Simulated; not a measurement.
**From PBE to G0W0: SiSe2 (1T monolayer)**

Wanted: the fundamental gap of SiSe2 (1T monolayer) with a many-body correction, and what it costs.

Calculated with an electronic-structure code; PBE, then G0W0 on it, plane waves, PAW.

Report form: the programs' logs are mostly left out.

**1. Starting point**

The cell holds 3 atoms: 1 Si and 2 Se. Its edges and angles: a = 3.421 Å, b = 3.421 Å, c = 32.800 Å, α = 90.0°, β = 90.0°, γ = 120.0°. Vacuum lies along c.

As a file:

```cif
data_structure
_symmetry_space_group_name_H-M 'P 1'
_symmetry_Int_Tables_number 1
_cell_length_a 3.4209
_cell_length_b 3.4209
_cell_length_c 32.8000
_cell_angle_alpha 90.000
_cell_angle_beta 90.000
_cell_angle_gamma 120.000
_cell_volume 332.42
loop_
_atom_site_label
_atom_site_type_symbol
_atom_site_fract_x
_atom_site_fract_y
_atom_site_fract_z
_atom_site_occupancy
Si1 Si 0.00000 0.00000 0.50000 1
Se2 Se 0.33333 0.66667 0.54238 1
Se3 Se 0.66667 0.33333 0.45762 1
```

The start is a generated structure, not a measured one. The Coulomb interaction is cut off across the vacuum.

**2. Relaxing the structure**

Gaps follow bond lengths, so the structure is brought to rest first.

This step: DFT, PBE, plane waves, PAW; PAW set soft_1.

input.yaml reads:

```yaml
crystal:
  lattice:
    - [3.4209291, 0.0, 0.0]
    - [-1.71046455, 2.9626115051, 0.0]
    - [0.0, 0.0, 32.8]
  atoms:
    - { symbol: Si, position: [0.0, 0.0, 0.5] }
    - { symbol: Se, position: [0.3333333333, 0.6666666667, 0.5423796825] }
    - { symbol: Se, position: [0.6666666667, 0.3333333333, 0.4576203175] }
  periodic: [true, true, false]
kpoints:
  mp_grid: { grid: [9, 9, 1] }
hamiltonian:
  xc: pbe
  pseudopotentials: { kind: paw, paw: { folder: soft_1 } }
scf:
  occupations: { method: fermi_dirac, width: 0.02 }
relax:
  f_tol: 0.01
  max_steps: 100
  cell: {}
```

Launch:

```sh
$ dft run input.yaml --threads 4 --pin off --max-ram 17510MiB --backend cpu --events-out ev --progress --plain --runs-dir out
```

Run time: 7 s. Hardware: 4 threads of Arm Neoverse V1, shared host; peak memory 0.62 GiB.

Relaxation path:

```csv
step,energy less that of the first step (eV),largest force component (eV/Å),volume (Å³)
1,0.0000,0.9639,332.42
2,-0.0923,0.2004,339.71
3,-0.1111,0.0253,350.21
4,-0.1112,0.0021,349.61
5*,-0.1114,0.0020,349.61
```

Relaxation steps marked * repeat the geometry before them on a plane-wave basis chosen anew for their cell, so energy and pressure can jump there.

The run keeps the 12 symmetry operations that it works with, so distortions that break them were not tested.

```csv
cell as run,before,after,change
a (Å),3.421,3.508,+2.6 %
b (Å),3.421,3.508,+2.6 %
```

The atoms that moved most (Å, along periodic axes as changes of fractional coordinates times the final cell, across vacuum about the mean position):

```csv
atom,dx,dy,dz,length
Se2,0.000,0.000,0.046,0.046
Se3,0.000,0.000,-0.046,0.046
```

Final coordinates:

```xyz
3
Lattice="3.5082 0.0000 0.0000 -1.7541 3.0382 0.0000 0.0000 0.0000 32.8000" Properties=species:S:1:pos:R:3
Si    0.0000    0.0000   16.4000
Se    0.0000    2.0255   17.8363
Se    1.7541    1.0127   14.9637
```

**3. The PBE band structure**

Levels along a band path, at the cheap level, show where the edges lie and whether the meshes to come will hold them.

The cell differs from the one that the last finished run ended in (c 32.800 → 28.900 Å).

input.yaml reads:

```yaml
crystal:
  lattice:
    - [3.5082383166, 0.0, 0.0]
    - [-1.7541191583, 3.0382235047, 0.0]
    - [0.0, 0.0, 28.9]
  atoms:
    - { symbol: Si, position: [0.0, 0.0, 0.5] }
    - { symbol: Se, position: [0.3333333333, 0.6666666667, 0.5496987747] }
    - { symbol: Se, position: [0.6666666667, 0.3333333333, 0.4503012253] }
  periodic: [true, true, false]
kpoints:
  mp_grid: { grid: [6, 6, 1] }
  band_path:
    path:
      - [0, 0, 0]
      - [0.5, 0, 0]
      - [0.3333333333333, 0.3333333333333, 0]
      - [0, 0, 0]
    npoints: 10
hamiltonian:
  xc: pbe
  pseudopotentials: { kind: paw, paw: { folder: soft_1 } }
scf:
  occupations: { method: fermi_dirac, width: 0.02 }
  n_extra_bands: 5
output:
  eigenvalues: true
  forces: true
  stress: true
  write_density: true
  write_potential: true
  elf: true
  volumetric_format: npy
```

The job ended after 2.6 s (4 threads; peak memory 0.57 GiB; 9.6 s of CPU time).

Numbers from this step:

```yaml
filled_bands: 18
gap: 0.4780 eV
valence_top_at: k = (0.150, 0.000, 0.000)
conduction_bottom_at: M
least_direct_gap: 1.087 eV
cell_height: 28.9 Å
thickness_between_outer_atoms: 2.873 Å
ionisation_potential_top_face: 5.646 eV
electron_affinity_top_face: 5.168 eV
```

The gap is indirect, with the least direct gap 0.61 eV higher.

The electronic bands at the labelled points (eV, zero at the top of the highest nominally filled band):

```csv
point,band 15,band 16,band 17,band 18,band 19,band 20,band 21,band 22
Γ,-0.52,-0.52,-0.32,-0.32,2.22,3.48,4.32,4.32
halfway,-2.55,-2.14,-1.13,-0.17,1.91,4.46,5.42,5.47
M,-2.91,-2.82,-1.16,-0.61,0.48,4.22,4.90,5.52
halfway,-4.10,-3.20,-1.33,-1.05,1.72,5.05,5.45,5.91
K,-4.72,-4.30,-1.22,-1.22,2.03,5.50,5.50,6.54
halfway,-3.73,-1.90,-1.41,-0.69,2.66,4.50,5.58,5.69
Γ,-0.52,-0.52,-0.32,-0.32,2.22,3.48,4.32,4.32
```

ELF in the ca plane at fractional y = 0.000, with atoms of Si within 0.2 Å of it. It is the smooth field of the valence electrons, not physical close to the nuclei.

Ten even steps from '0' (0.00) to '9' (0.74), each cell a mean:
```
00000000000000000001256445652000000000000000
00000000000000000123579768974321000000000000
00000000000000012577888767888764210000000000
00000000000000125899987424789998520000000000
00000000000000136899987324789998521000000000
00000000000000024789988546889986410000000000
00000000000000001345689868986542100000000000
00000000000000000011368646863110000000000000
00000000000000000000255464542000000000000000
```
Columns run along c (16.0 Å, from fractional 0.20 to 0.75 of the cell), rows up along a (3.5 Å). Atoms in or near the plane, at fractional coordinates: Si at (0.50, 0.00).

Electrostatic potential energy in the ca plane at fractional y = 0.000, with atoms of Si within 0.2 Å of it. With pseudopotentials it is smooth inside the atoms' cores, unlike the true potential.

Ten even steps from '0' (-28 eV) to '9' (0 eV), each cell a mean:
```
99999999999999999999861010168999999999999999
99999999999999999999874101578999999999999999
99999999999999999998777666777899999999999999
99999999999999999987667888766789999999999999
99999999999999999986567888765689999999999999
99999999999999999987777777777789999999999999
99999999999999999998876424678899999999999999
99999999999999999999872000378999999999999999
99999999999999999999860050168999999999999999
```
Columns run along c (16.0 Å, from fractional 0.20 to 0.75 of the cell; values clipped at the 3rd and 97th percentile), rows up along a (3.5 Å). Atoms in or near the plane, at fractional coordinates: Si at (0.50, 0.00).

**4. G0W0 on the 6×6×1 mesh**

Now the one-shot GW correction: screening in the RPA, then the self-energy of the levels asked for. This step takes PAW set soft_1 files.

This step: G0W0 on PBE, plane waves, PAW; PAW set soft_1.

input.yaml, the sections that differ from step 3:

```yaml
kpoints:
  mp_grid: { grid: [6, 6, 1] }
scf:
  occupations: { method: fixed }
  convergence: { dr2_threshold: 1.0e-10 }
gw:
  n_empty_bands: 597
  ecut_chi: 90.0
  qp_bands: [v2, c2]
  qp_kpoints: band_edges
  screening: { model: contour_deformation }
# crystal, hamiltonian: as in step 3
# output: removed
```

Run time: 4.6 min. Hardware: 4 threads; peak memory 3.7 GiB; 18 min of CPU time.

This step gave:

```
bands summed                                 : 615
plane waves in the screening matrix          : 615
q-points in the mesh                         : 36
G0W0 gap on the mesh                         : 1.526 eV
k of the valence top                         : 0, 0.1667, 0
k of the conduction bottom                   : 0, -0.5, 0
starting gap on the mesh                     : 0.4903 eV
Z at the valence top                         : 0.7388
Z at the conduction bottom                   : 0.7532
least direct G0W0 gap on the computed points : 2.153 eV
```

The gap on the mesh goes from 0.49 eV to 1.53 eV, a correction of +1.04 eV. Between the two edge states, bare exchange in place of the xc potential would open the gap by 5.34 eV, and correlation takes back 4.30 eV.

Limits: finite bands, cutoff and mesh; coarse mesh for a sheet; no spin-orbit coupling. v1 is the top filled band, c1 the lowest empty one. Levels before and after the correction, in eV, zero at the valence-band top of each column:

```csv
,conduction bottom,valence top
Kohn-Sham,0.49,0.00
G0W0,1.53,0.00
```

```csv
,level,occupation,energy (eV)
Kohn-Sham,(0 0.167 0) v2,2,-1.255
Kohn-Sham,(0 0.167 0) v1,2,0.000
Kohn-Sham,(0 0.167 0) c1,0,2.708
Kohn-Sham,(0 0.167 0) c2,0,4.116
Kohn-Sham,(0 -0.5 0) v2,2,-1.151
Kohn-Sham,(0 -0.5 0) v1,2,-0.596
Kohn-Sham,(0 -0.5 0) c1,0,0.490
Kohn-Sham,(0 -0.5 0) c2,0,4.229
G0W0,(0 0.167 0) v2,2,-1.426
G0W0,(0 0.167 0) v1,2,0.000
G0W0,(0 0.167 0) c1,0,3.853
G0W0,(0 0.167 0) c2,0,5.234
G0W0,(0 -0.5 0) v2,2,-1.269
G0W0,(0 -0.5 0) v1,2,-0.626
G0W0,(0 -0.5 0) c1,0,1.526
G0W0,(0 -0.5 0) c2,0,5.322
```

How the two edges are built up, in eV (the quasiparticle level is the starting level plus Σx plus Σc less Vxc):

```csv
run,edge,start,Σx,Σc,Vxc,Z,QP
G0W0,valence top,-5.66,-17.55,1.32,-15.63,0.74,-6.26
G0W0,conduction bottom,-5.17,-9.54,-2.98,-12.96,0.75,-4.73
```

The mesh misses an edge: the PBE gap is 0.49 eV on it and 0.48 eV over path and its own mesh together. Taking the shift of +1.04 eV as rigid gives 1.51 eV for the zone.

**5. Spin-orbit coupling**

The many-body steps leave out spin-orbit coupling, so its effect is taken from a two-component run, with twice the bands.

This step: DFT, PBE with spin-orbit coupling, plane waves, PAW; PAW set soft_1.

input.yaml reads:

```yaml
crystal:
  lattice:
    - [3.5082383166, 0.0, 0.0]
    - [-1.7541191583, 3.0382235047, 0.0]
    - [0.0, 0.0, 28.9]
  atoms:
    - { symbol: Si, position: [0.0, 0.0, 0.5] }
    - { symbol: Se, position: [0.3333333333, 0.6666666667, 0.5496987747] }
    - { symbol: Se, position: [0.6666666667, 0.3333333333, 0.4503012253] }
  periodic: [true, true, false]
kpoints:
  mp_grid: { grid: [9, 9, 1] }
  band_path:
    path:
      - [0, 0, 0]
      - [0.5, 0, 0]
      - [0.3333333333333, 0.3333333333333, 0]
      - [0, 0, 0]
    npoints: 10
hamiltonian:
  xc: pbe
  pseudopotentials: { kind: paw_fr, paw: { folder: soft_1 } }
scf:
  occupations: { method: fermi_dirac, width: 0.02 }
  n_extra_bands: 10
magnetization:
  noncollinear: true
  spin_orbit: true
output:
  eigenvalues: true
  forces: true
  stress: true
```

It took 33 s on 4 threads; peak memory 1.2 GiB; 2.1 min of CPU time.

Numbers from this step:

```yaml
filled_bands: 36
gap: 0.4841 eV
valence_top_at: k = (0.150, 0.000, 0.000)
conduction_bottom_at: M
least_direct_gap: 1.076 eV
cell_height: 28.9 Å
thickness_between_outer_atoms: 2.873 Å
ionisation_potential_top_face: 5.649 eV
electron_affinity_top_face: 5.165 eV
```

The gap stands +0.01 eV against PBE, no more than the change of mesh can make.

With spin-orbit coupling the PBE gap goes from 0.478 eV to 0.484 eV, a change no larger than that of the mesh.

**6. Results**

```yaml
pbe_gap: 0.48 eV, indirect
g0w0_gap_on_the_mesh: 1.53 eV, from k = (0.000, 0.167, 0.000) to k = (0.000, -0.500, 0.000)
g0w0_gap_over_the_zone_rigid_shift: 1.51 eV
with_the_spin_orbit_change: 1.51 eV
gw_settings: 6×6×1 mesh, 597 empty bands, screening to 90 eV, PAW set soft_1 files
known_limits: not at the basis limit; coarse mesh for a sheet
```

G0W0 changes the gap by +1.04 eV, from 0.49 eV to 1.53 eV on the mesh: the valence edge shifts by −0.60 eV and the conduction edge by +0.43 eV on the run's own scale; in a sheet such absolute shifts are far from their band limit. Z is 0.74 and 0.75 at the edges, as usual for well-defined quasiparticles. The GW step took 4.6 min, about 104 times the 2.6 s of the PBE step. The run is at finite bands, cutoff and mesh; with a second rung (615 bands and 90 eV gave 1.53 eV, 1115 bands and 135 eV 1.59 eV), a line in one over the bands estimates the limit at 1.68 eV on this mesh. The mesh in the plane is coarse for a sheet; gap and any exciton binding can still move on denser ones.

[Paths, hosts, dates, memory and timing lines, banners, echoed tables and standing remarks are left out of the program output.]

[Logs are printed without paths, hosts, clocks, repeated set-up lines and the standing remarks that a program may print on its own settings, such as how far it seeks lower states.]

[Runs of the session that timed out or met a known fault of the program may be left out.]

[Cells called generated may have been cut or substituted from an entry of the Crystallography Open Database or the Materials Project.]

[Hosts, paths, dates, database ids (printed as entryN), source tags and the programs' standing remarks are cut or masked in the printed files.]
